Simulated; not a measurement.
# Y on Ti(0001): change of the work function, part 2 of 6

How does Y on the top site change the work function of Ti(0001) as the layer fills?

Plane-wave DFT, PBE, built-in PAW (the session's first sound run).

So far, work function, upper face (eV): step 2 (the clean slab) 4.37.

## Step 3: Adsorbate added, k-mesh 4×4×1, coverage 0.111 ML

System of this step: Y/Ti(0001). The cell holds 37 atoms: 36 Ti and 1 Y. Its edges and angles: a = 8.850 Å, b = 8.850 Å, c = 28.596 Å, α = 90.0°, β = 90.0°, γ = 60.0°. Vacuum lies along c.

The clean slab as it ended is repeated in the plane and the adsorbate is set on one face; the cell's size fixes the coverage, and the k-mesh shrinks with it to keep the sampling density about even. Adsorbate and upper layers relax, since the dipole depends on the height.

The input, input.yaml:

```yaml
crystal:
  lattice:
    - [8.8500000001, 0.0, 0.0]
    - [4.425, 7.6643248235, 0.0]
    - [0.0, 0.0, 28.5962786787]
  atoms:
    - { symbol: Ti, position: [0.2222222222, 0.2222222222, 0.3147262656] }
    - { symbol: Ti, position: [0.0, 0.0, 0.3966355247] }
    - { symbol: Ti, position: [0.2222222222, 0.2222222222, 0.480922849] }
    - { symbol: Ti, position: [0.0, 0.0, 0.5567605092] }
    - { symbol: Ti, position: [0.2222222222, 0.5555555556, 0.3147262656] }
    - { symbol: Ti, position: [0.0, 0.3333333333, 0.3966355247] }
    - { symbol: Ti, position: [0.2222222222, 0.5555555556, 0.480922849] }
    - { symbol: Ti, position: [0.0, 0.3333333333, 0.5567605092] }
    - { symbol: Ti, position: [0.2222222222, 0.8888888889, 0.3147262656] }
    - { symbol: Ti, position: [0.0, 0.6666666667, 0.3966355247] }
    - { symbol: Ti, position: [0.2222222222, 0.8888888889, 0.480922849] }
    - { symbol: Ti, position: [0.0, 0.6666666667, 0.5567605092] }
    - { symbol: Ti, position: [0.5555555556, 0.2222222222, 0.3147262656] }
    - { symbol: Ti, position: [0.3333333333, 0.0, 0.3966355247] }
    - { symbol: Ti, position: [0.5555555556, 0.2222222222, 0.480922849] }
    - { symbol: Ti, position: [0.3333333333, 0.0, 0.5567605092] }
    - { symbol: Ti, position: [0.5555555556, 0.5555555556, 0.3147262656] }
    - { symbol: Ti, position: [0.3333333333, 0.3333333333, 0.3966355247] }
    - { symbol: Ti, position: [0.5555555556, 0.5555555556, 0.480922849] }
    - { symbol: Ti, position: [0.3333333333, 0.3333333333, 0.5567605092] }
    - { symbol: Ti, position: [0.5555555556, 0.8888888889, 0.3147262656] }
    - { symbol: Ti, position: [0.3333333333, 0.6666666667, 0.3966355247] }
    - { symbol: Ti, position: [0.5555555556, 0.8888888889, 0.480922849] }
    - { symbol: Ti, position: [0.3333333333, 0.6666666667, 0.5567605092] }
    - { symbol: Ti, position: [0.8888888889, 0.2222222222, 0.3147262656] }
    - { symbol: Ti, position: [0.6666666667, 0.0, 0.3966355247] }
    - { symbol: Ti, position: [0.8888888889, 0.2222222222, 0.480922849] }
    - { symbol: Ti, position: [0.6666666667, 0.0, 0.5567605092] }
    - { symbol: Ti, position: [0.8888888889, 0.5555555556, 0.3147262656] }
    - { symbol: Ti, position: [0.6666666667, 0.3333333333, 0.3966355247] }
    - { symbol: Ti, position: [0.8888888889, 0.5555555556, 0.480922849] }
    - { symbol: Ti, position: [0.6666666667, 0.3333333333, 0.5567605092] }
    - { symbol: Ti, position: [0.8888888889, 0.8888888889, 0.3147262656] }
    - { symbol: Ti, position: [0.6666666667, 0.6666666667, 0.3966355247] }
    - { symbol: Ti, position: [0.8888888889, 0.8888888889, 0.480922849] }
    - { symbol: Ti, position: [0.6666666667, 0.6666666667, 0.5567605092] }
    - { symbol: "Y", position: [0.0, 0.0, 0.6852737344] }
kpoints:
  mp_grid: { grid: [4, 4, 1] }
hamiltonian:
  xc: pbe
scf:
  occupations: { method: fermi_dirac, width: 0.1 }
  convergence: { dr2_threshold: 1.0e-08 }
efield:
  axis: 3
  dipole_correction: true
  ramp_position: 0.97
  ramp_width: 0.06
relax:
  f_tol: 0.02
  max_steps: 60
  constraints:
    - { sites: [0, 1, 4, 5, 8, 9, 12, 13, 16, 17, 20, 21, 24, 25, 28, 29, 32, 33] }
output:
  bader: true
  write_potential: true
  write_density: true
  volumetric_format: npy
```

Run with:

```bash
$ dft run input.yaml --threads 4 --pin off --max-ram 12288MiB --backend cpu --events-out ev --progress --plain --runs-dir out
```

Numbers of over 12 decimals in the logs are rounded to 6 here.

The log of the run:

```text
[...]
Crystal: 37 atoms, lattice volume = 1939.665 Å³
Basis set: ecut = 420 eV, 37889 PW (Γ), exchange–correlation on 120×120×384 points (8 copies of the dense FFT grid, shifted against one another)
Bands: 266, of which v1, the nominal top of the filled ones, is band 222 counted from 1 (221 counted from 0)
Symmetry: 6 space group operations
[...]
k-points: 4 of 16 (time reversal used)
[...]
SCF iter   1: F=—  HF=-93818.504898 eV  |F-HF|=—  |Δ(HF+E_count)|=         —  Δρ=6.26e-3  dr2=1.19e1  ethr=1.77e-3  p=0.456 e·Å  D=4.26e-2 V/Å  ΔV_dip=-1.22 eV  dr2_dipole=5.36e0  V_vac-E_F(+/−)=2.89/4.11 eV  ⟨swp⟩=10.0  Hψ=5302  notcnv=0
[...]
SCF iter  11: F=-93818.414870 eV  HF=-93818.414870 eV  |F-HF|=2.62e-9  |Δ(HF+E_count)|=   2.23e-8  Δρ=3.49e-7  dr2=6.31e-9  ethr=2.26e-12  p=0.517 e·Å  D=4.82e-2 V/Å  ΔV_dip=-1.38 eV  dr2_dipole=1.47e-10  V_vac-E_F(+/−)=3.04/4.42 eV  ⟨swp⟩=21.8  Hψ=11971  notcnv=0
SCF 1 converged in 11 iterations: F = -93818.414870 eV  dr2 = 6.31e-9
[...]
relax step   1: F+E_penalty+E_count = -93818.41486996 eV  Δ(F+E_penalty+E_count) = +0.000e0 eV  max|allowed force component| = 1.958e0 eV/Å  Δτ_max = 0.0000 Å  (11 SCF iters, accepted)
[...]
SCF iter  10: F=-93818.857832 eV  HF=-93818.857832 eV  |F-HF|=8.00e-10  |Δ(HF+E_count)|=   2.10e-8  Δρ=2.95e-7  dr2=4.20e-9  ethr=2.26e-12  p=0.550 e·Å  D=5.13e-2 V/Å  ΔV_dip=-1.47 eV  dr2_dipole=1.60e-10  V_vac-E_F(+/−)=2.94/4.41 eV  ⟨swp⟩=19.8  Hψ=12167  notcnv=0
SCF 2 converged in 10 iterations: F = -93818.857832 eV  dr2 = 4.20e-9
[...]
relax step   2: F+E_penalty+E_count = -93818.85783161 eV  Δ(F+E_penalty+E_count) = -4.430e-1 eV  max|allowed force component| = 2.232e0 eV/Å  Δτ_max = 0.1947 Å  (10 SCF iters, accepted)
SCF iter   1: F=—  HF=-93819.352381 eV  |F-HF|=—  |Δ(HF+E_count)|=         —  Δρ=2.42e-3  dr2=5.40e-1  ethr=9.83e-4  p=0.550 e·Å  D=5.13e-2 V/Å  ΔV_dip=-1.47 eV  dr2_dipole=1.29e-2  V_vac-E_F(+/−)=2.94/4.41 eV  ⟨swp⟩=4.5  Hψ=1831  notcnv=0
[...]
SCF iter  10: F=-93819.323797 eV  HF=-93819.323797 eV  |F-HF|=7.28e-10  |Δ(HF+E_count)|=   2.06e-8  Δρ=2.34e-7  dr2=2.61e-9  ethr=2.26e-12  p=0.579 e·Å  D=5.40e-2 V/Å  ΔV_dip=-1.55 eV  dr2_dipole=2.31e-10  V_vac-E_F(+/−)=2.87/4.41 eV  ⟨swp⟩=20.2  Hψ=11058  notcnv=0
SCF 3 converged in 10 iterations: F = -93819.323797 eV  dr2 = 2.61e-9
[...]
relax step   3: F+E_penalty+E_count = -93819.32379680 eV  Δ(F+E_penalty+E_count) = -4.660e-1 eV  max|allowed force component| = 2.389e0 eV/Å  Δτ_max = 0.1947 Å  (10 SCF iters, accepted)
[... from here on, the SCF cycles and remarks between the steps are left out ...]
relax step   4: F+E_penalty+E_count = -93819.83955707 eV  Δ(F+E_penalty+E_count) = -5.158e-1 eV  max|allowed force component| = 2.298e0 eV/Å  Δτ_max = 0.1974 Å  (10 SCF iters, accepted)
relax step   5: F+E_penalty+E_count = -93820.27756789 eV  Δ(F+E_penalty+E_count) = -4.380e-1 eV  max|allowed force component| = 1.872e0 eV/Å  Δτ_max = 0.1952 Å  (9 SCF iters, accepted)
relax step   6: F+E_penalty+E_count = -93820.61505091 eV  Δ(F+E_penalty+E_count) = -3.375e-1 eV  max|allowed force component| = 1.202e0 eV/Å  Δτ_max = 0.1969 Å  (9 SCF iters, accepted)
relax step   7: F+E_penalty+E_count = -93820.88915002 eV  Δ(F+E_penalty+E_count) = -2.741e-1 eV  max|allowed force component| = 8.834e-1 eV/Å  Δτ_max = 0.2000 Å  (10 SCF iters, accepted)
relax step   8: F+E_penalty+E_count = -93820.99566371 eV  Δ(F+E_penalty+E_count) = -1.065e-1 eV  max|allowed force component| = 3.370e-1 eV/Å  Δτ_max = 0.1949 Å  (10 SCF iters, accepted)
relax step   9: F+E_penalty+E_count = -93820.99377897 eV  Δ(F+E_penalty+E_count) = +1.885e-3 eV  max|allowed force component| = 1.309e-1 eV/Å  Δτ_max = 0.1066 Å  (11 SCF iters, rejected (line search))
relax step  10: F+E_penalty+E_count = -93821.00655813 eV  Δ(F+E_penalty+E_count) = -1.089e-2 eV  max|allowed force component| = 4.905e-2 eV/Å  Δτ_max = 0.0530 Å  (10 SCF iters, accepted)
SCF iter   1: F=—  HF=-93821.012353 eV  |F-HF|=—  |Δ(HF+E_count)|=         —  Δρ=1.37e-3  dr2=3.81e-1  ethr=1.00e-3  p=0.492 e·Å  D=4.59e-2 V/Å  ΔV_dip=-1.31 eV  dr2_dipole=4.76e-2  V_vac-E_F(+/−)=3.10/4.42 eV  ⟨swp⟩=2.0  Hψ=1274  notcnv=0
[...]
SCF iter   9: F=-93821.008042 eV  HF=-93821.008042 eV  |F-HF|=7.74e-9  |Δ(HF+E_count)|=   4.33e-8  Δρ=2.99e-7  dr2=3.92e-9  ethr=2.26e-12  p=0.490 e·Å  D=4.57e-2 V/Å  ΔV_dip=-1.31 eV  dr2_dipole=2.48e-11  V_vac-E_F(+/−)=3.11/4.41 eV  ⟨swp⟩=13.0  Hψ=8081  notcnv=0
SCF 11 converged in 9 iterations: F = -93821.008042 eV  dr2 = 3.92e-9
[...]
relax step  11: F+E_penalty+E_count = -93821.00804158 eV  Δ(F+E_penalty+E_count) = -1.483e-3 eV  max|allowed force component| = 4.589e-3 eV/Å  Δτ_max = 0.0230 Å  (9 SCF iters, accepted)
NSCF: frozen V_eff on 4 k-points
[...]
SCF converged after 9 iterations
Free energy (F): -93821.008042 eV
[...]
Internal energy: -93818.781406 eV  (E = F + TS)
E sigma→0 (E₀):  -93819.894724 eV
Entropy (-TS):   -2.226635 eV (-60.179 meV/atom)
Fermi energy:    2.113761 eV
Dipole field:    D = 0.045683 V/Å  (p = 0.489685 e·Å, saw-weighted, corrected)
Work function:   Φ+ = 3.1078 eV   Φ− = 4.4142 eV
[...]
--- Forces (eV/Å), atoms counted from 1 ---
  atom   1  Ti     0.00804509     0.00464484     0.61367153
  atom   2  Ti    -0.00000000    -0.00000000    -0.56419736
  atom   3  Ti     0.00115167     0.00066492     0.00259462
  atom   4  Ti    -0.00000000    -0.00000000    -0.00313917
  atom   5  Ti     0.00000000    -0.00928967     0.61367153
  atom   6  Ti     0.11225818     0.04374531    -0.65506511
  atom   7  Ti     0.00000000    -0.00132984     0.00259462
  atom   8  Ti     0.00326334     0.00140434     0.00030405
  atom   9  Ti    -0.04380812     0.02529263     0.54472882
  atom  10  Ti     0.01824454    -0.11909109    -0.65506511
  atom  11  Ti    -0.00297468     0.00171743    -0.00186376
  atom  12  Ti     0.00041548    -0.00352830     0.00030405
  atom  13  Ti    -0.00804509     0.00464484     0.61367153
  atom  14  Ti     0.09401364     0.07534578    -0.65506511
  atom  15  Ti    -0.00115167     0.00066492     0.00259462
  atom  16  Ti     0.00284786     0.00212396     0.00030405
  atom  17  Ti     0.02339175     0.01350523     0.61443996
  atom  18  Ti    -0.00000000    -0.00000000    -0.49997556
  atom  19  Ti    -0.00106686    -0.00061595     0.00340775
  atom  20  Ti     0.00000000    -0.00000000    -0.00101308
  atom  21  Ti     0.00000000    -0.02701046     0.61443996
  atom  22  Ti    -0.01824454    -0.11909109    -0.65506511
  atom  23  Ti    -0.00000000     0.00123190     0.00340775
  atom  24  Ti    -0.00041548    -0.00352830     0.00030405
  atom  25  Ti     0.00000000    -0.05058526     0.54472882
  atom  26  Ti    -0.09401364     0.07534578    -0.65506511
  atom  27  Ti     0.00000000    -0.00343486    -0.00186376
  atom  28  Ti    -0.00284786     0.00212396     0.00030405
  atom  29  Ti    -0.02339175     0.01350523     0.61443996
  atom  30  Ti    -0.11225818     0.04374531    -0.65506511
  atom  31  Ti     0.00106686    -0.00061595     0.00340775
  atom  32  Ti    -0.00326334     0.00140434     0.00030405
  atom  33  Ti     0.04380812     0.02529263     0.54472882
  atom  34  Ti    -0.00000000    -0.00000000    -0.33490929
  atom  35  Ti     0.00297468     0.00171743    -0.00186376
  atom  36  Ti    -0.00000000    -0.00000000    -0.00377087
  atom  37  Y     -0.00000000     0.00000000     0.00458854
  max |Σ_I F_I| component: 4.64e-5 eV/Å
--- Band table (eV) ---
  k-point 0: bands = [... 218 lower, 2.1317, 2.1514, 2.1542, 2.1542, 2.1719, 2.1719, 2.2065, 2.2161, ... 40 higher]
  k-point 1: bands = [... 218 lower, 2.0694, 2.0772, 2.0996, 2.1302, 2.1628, 2.1636, 2.1988, 2.2319, ... 40 higher]
  k-point 2: bands = [... 218 lower, 2.0419, 2.1011, 2.1066, 2.1271, 2.1276, 2.1889, 2.1977, 2.2211, ... 40 higher]
  k-point 3: bands = [... 218 lower, 2.0190, 2.0491, 2.0904, 2.1184, 2.1459, 2.1529, 2.1780, 2.2243, ... 40 higher]
--- Relaxed structure (11 steps of the walk, 10 accepted, 0 SCFs on fresh bases) ---
  F+E_penalty+E_count = -93821.00804158 eV   max|allowed force component| = 4.589e-3 eV/Å
  atoms:
    - { symbol: Ti, position: [0.222222, 0.222222, 0.314726] }
    - { symbol: Ti, position: [0, 0, 0.396636] }
    - { symbol: Ti, position: [0.217918, 0.217918, 0.481911] }
    - { symbol: Ti, position: [-1.5153011949940552e-18, 0, 0.544089] }
    - { symbol: Ti, position: [0.222222, 0.555556, 0.314726] }
    - { symbol: Ti, position: [-2.7755575615628914e-17, 0.3333333333, 0.396636] }
    - { symbol: Ti, position: [0.217918, 0.564164, 0.481911] }
    - { symbol: Ti, position: [-0.00258171, 0.323079, 0.559553] }
    - { symbol: Ti, position: [0.222222, 0.888889, 0.314726] }
    - { symbol: Ti, position: [-1.1102230246251565e-16, 0.6666666667, 0.396636] }
    - { symbol: Ti, position: [0.237588, 0.881206, 0.476916] }
    - { symbol: Ti, position: [-0.00258171, 0.679503, 0.559553] }
    - { symbol: Ti, position: [0.555556, 0.2222222222, 0.314726] }
    - { symbol: Ti, position: [0.333333, -1.6503315231684076e-17, 0.396636] }
    - { symbol: Ti, position: [0.564164, 0.217918, 0.481911] }
    - { symbol: Ti, position: [0.323079, -0.00258171, 0.559553] }
    - { symbol: Ti, position: [0.555556, 0.555556, 0.314726] }
    - { symbol: Ti, position: [0.333333, 0.333333, 0.396636] }
    - { symbol: Ti, position: [0.552952, 0.552952, 0.482643] }
    - { symbol: Ti, position: [0.333333, 0.333333, 0.555995] }
    - { symbol: Ti, position: [0.555556, 0.888889, 0.314726] }
    - { symbol: Ti, position: [0.3333333333, 0.6666666667, 0.396636] }
    - { symbol: Ti, position: [0.552952, 0.894095, 0.482643] }
    - { symbol: Ti, position: [0.323079, 0.679503, 0.559553] }
    - { symbol: Ti, position: [0.8888888889, 0.222222, 0.314726] }
    - { symbol: Ti, position: [0.666667, -1.6503315231886025e-17, 0.396636] }
    - { symbol: Ti, position: [0.881206, 0.237588, 0.476916] }
    - { symbol: Ti, position: [0.679503, -0.00258171, 0.559553] }
    - { symbol: Ti, position: [0.888889, 0.555556, 0.314726] }
    - { symbol: Ti, position: [0.666667, 0.3333333333, 0.396636] }
    - { symbol: Ti, position: [0.894095, 0.552952, 0.482643] }
    - { symbol: Ti, position: [0.679503, 0.323079, 0.559553] }
    - { symbol: Ti, position: [0.8888888889, 0.888889, 0.314726] }
    - { symbol: Ti, position: [0.666667, 0.666667, 0.396636] }
    - { symbol: Ti, position: [0.881206, 0.881206, 0.476916] }
    - { symbol: Ti, position: [0.666667, 0.666667, 0.558789] }
    - { symbol: Y, position: [-5.949704863263827e-18, 0, 0.635518] }
--- Bader charges: 37 sites ---
  site symbol  charge [e]  shift [e]
     0     Ti     -0.0585     0.0000
     1     Ti      0.1726     0.0000
     2     Ti      0.1651     0.0000
     3     Ti     -0.7225     0.0004
     4     Ti     -0.0585     0.0000
     5     Ti      0.0434     0.0000
     6     Ti      0.1651     0.0000
     7     Ti     -0.0147     0.0000
     8     Ti     -0.0605     0.0000
     9     Ti      0.0441     0.0000
    10     Ti      0.0188     0.0000
    11     Ti     -0.0147     0.0000
    12     Ti     -0.0585     0.0000
    13     Ti      0.0434     0.0000
    14     Ti      0.1651     0.0000
    15     Ti     -0.0147     0.0000
    16     Ti     -0.0544     0.0000
    17     Ti      0.0517     0.0000
    18     Ti     -0.0209     0.0000
    19     Ti     -0.1214     0.0000
    20     Ti     -0.0543     0.0000
    21     Ti      0.0428     0.0000
    22     Ti     -0.0209     0.0000
    23     Ti     -0.0146     0.0000
    24     Ti     -0.0605     0.0000
    25     Ti      0.0442     0.0000
    26     Ti      0.0188     0.0000
    27     Ti     -0.0146     0.0000
    28     Ti     -0.0543     0.0000
    29     Ti      0.0427     0.0000
    30     Ti     -0.0209     0.0000
    31     Ti     -0.0147     0.0000
    32     Ti     -0.0605     0.0000
    33     Ti      0.0612     0.0000
    34     Ti      0.0188     0.0000
    35     Ti     -0.2458     0.0000
    36      Y      0.6624     0.0004
  estimated error of the sums over rays = 8.3e-4 e
```

Elapsed: 34 min, on 4 threads of Arm Neoverse V1, shared host; peak memory 8.4 GiB; 1.6 h of CPU time.

Step by step:

```tsv
step	energy less that of the first step (eV)	largest force component (eV/Å)
1	0.0000	1.9582
2	-0.4430	2.2320
3	-0.9089	2.3895
4	-1.4247	2.2982
5	-1.8627	1.8719
6	-2.2002	1.2017
7	-2.4743	0.8834
8	-2.5808	0.3370
9	-2.5789	0.1309
10	-2.5917	0.0490
11	-2.5932	0.0046
```

Relaxation step 9 was tried and not accepted.

Forces are held to the 6 operations that the run works with; a distortion that breaks them can't arise in this run.

The atoms that moved most (Å):

```tsv
atom	dx	dy	dz	length
Y37	0.000	0.000	-1.423	1.423
Ti4	0.000	0.000	-0.362	0.362
Ti35	-0.102	-0.059	-0.115	0.164
Ti11	0.102	-0.059	-0.115	0.164
Ti27	0.000	0.118	-0.115	0.164
Ti8	-0.068	-0.079	0.080	0.131
Ti32	0.068	-0.079	0.080	0.131
Ti28	0.102	-0.020	0.080	0.131
```

The relaxed structure:

```cif
data_structure
_symmetry_space_group_name_H-M 'P 1'
_symmetry_Int_Tables_number 1
_cell_length_a 8.8500
_cell_length_b 8.8500
_cell_length_c 28.5963
_cell_angle_alpha 90.000
_cell_angle_beta 90.000
_cell_angle_gamma 60.000
_cell_volume 1939.66
loop_
_atom_site_label
_atom_site_type_symbol
_atom_site_fract_x
_atom_site_fract_y
_atom_site_fract_z
_atom_site_occupancy
Ti1 Ti 0.22222 0.22222 0.31473 1
Ti2 Ti 0.00000 0.00000 0.39664 1
Ti3 Ti 0.21792 0.21792 0.48191 1
Ti4 Ti 0.00000 0.00000 0.54409 1
Ti5 Ti 0.22222 0.55556 0.31473 1
Ti6 Ti 0.00000 0.33333 0.39664 1
Ti7 Ti 0.21792 0.56416 0.48191 1
Ti8 Ti 0.99742 0.32308 0.55955 1
Ti9 Ti 0.22222 0.88889 0.31473 1
Ti10 Ti 0.00000 0.66667 0.39664 1
Ti11 Ti 0.23759 0.88121 0.47692 1
Ti12 Ti 0.99742 0.67950 0.55955 1
Ti13 Ti 0.55556 0.22222 0.31473 1
Ti14 Ti 0.33333 0.00000 0.39664 1
Ti15 Ti 0.56416 0.21792 0.48191 1
Ti16 Ti 0.32308 0.99742 0.55955 1
Ti17 Ti 0.55556 0.55556 0.31473 1
Ti18 Ti 0.33333 0.33333 0.39664 1
Ti19 Ti 0.55295 0.55295 0.48264 1
Ti20 Ti 0.33333 0.33333 0.55599 1
Ti21 Ti 0.55556 0.88889 0.31473 1
Ti22 Ti 0.33333 0.66667 0.39664 1
Ti23 Ti 0.55295 0.89410 0.48264 1
Ti24 Ti 0.32308 0.67950 0.55955 1
Ti25 Ti 0.88889 0.22222 0.31473 1
Ti26 Ti 0.66667 0.00000 0.39664 1
Ti27 Ti 0.88121 0.23759 0.47692 1
Ti28 Ti 0.67950 0.99742 0.55955 1
Ti29 Ti 0.88889 0.55556 0.31473 1
Ti30 Ti 0.66667 0.33333 0.39664 1
Ti31 Ti 0.89410 0.55295 0.48264 1
Ti32 Ti 0.67950 0.32308 0.55955 1
Ti33 Ti 0.88889 0.88889 0.31473 1
Ti34 Ti 0.66667 0.66667 0.39664 1
Ti35 Ti 0.88121 0.88121 0.47692 1
Ti36 Ti 0.66667 0.66667 0.55879 1
Y37 Y 0.00000 0.00000 0.63552 1
```

This step gave:

* energy at zero smearing: -93819.8947 eV
* work function, upper face: 3.108 eV
* work function, lower face: 4.414 eV
* dipole along the normal: 0.4897 e·Å
* step between the vacuum levels: -1.306 eV

Running mean over 2.342 Å of the planar mean; the ramp of the sawtooth is left out. The electron's electrostatic potential energy less the Fermi level by z:

```tsv
z (Å)	electron's electrostatic potential energy less the Fermi level (eV)
4	4.41
5	4.39
6	4.23
7	2.90
8	-3.13
9	-6.73
10	-6.59
11	-6.58
12	-6.43
13	-6.36
14	-6.92
15	-7.42
16	-6.69
17	-3.54
18	0.931
19	1.95
20	2.84
21	3.07
22	3.10
23	3.11
24	3.11
25	3.11
```

The relaxation took 11 steps and lowered the energy by 2.6 eV; the largest force on the free atoms ends at 0.0046 eV/Å.

The covered face has 3.11 eV, -1.27 eV against the clean one; the bare back face has moved by -0.01 eV, a measure of how thin the slab is.

(Part 2 of 6 ends here.)

[Logs are printed without paths, hosts, clocks, repeated set-up lines and the standing remarks that a program may print on its own settings, such as how far it seeks lower states.]

[Hosts, paths, dates, database ids (printed as entryN), source tags and the programs' standing remarks are cut or masked in the printed files.]

[Maps of the electrostatic potential energy from the program leave out the sawtooth potential of an applied field or a dipole correction, so their vacuum need not be flat; planar profiles and work functions include it.]
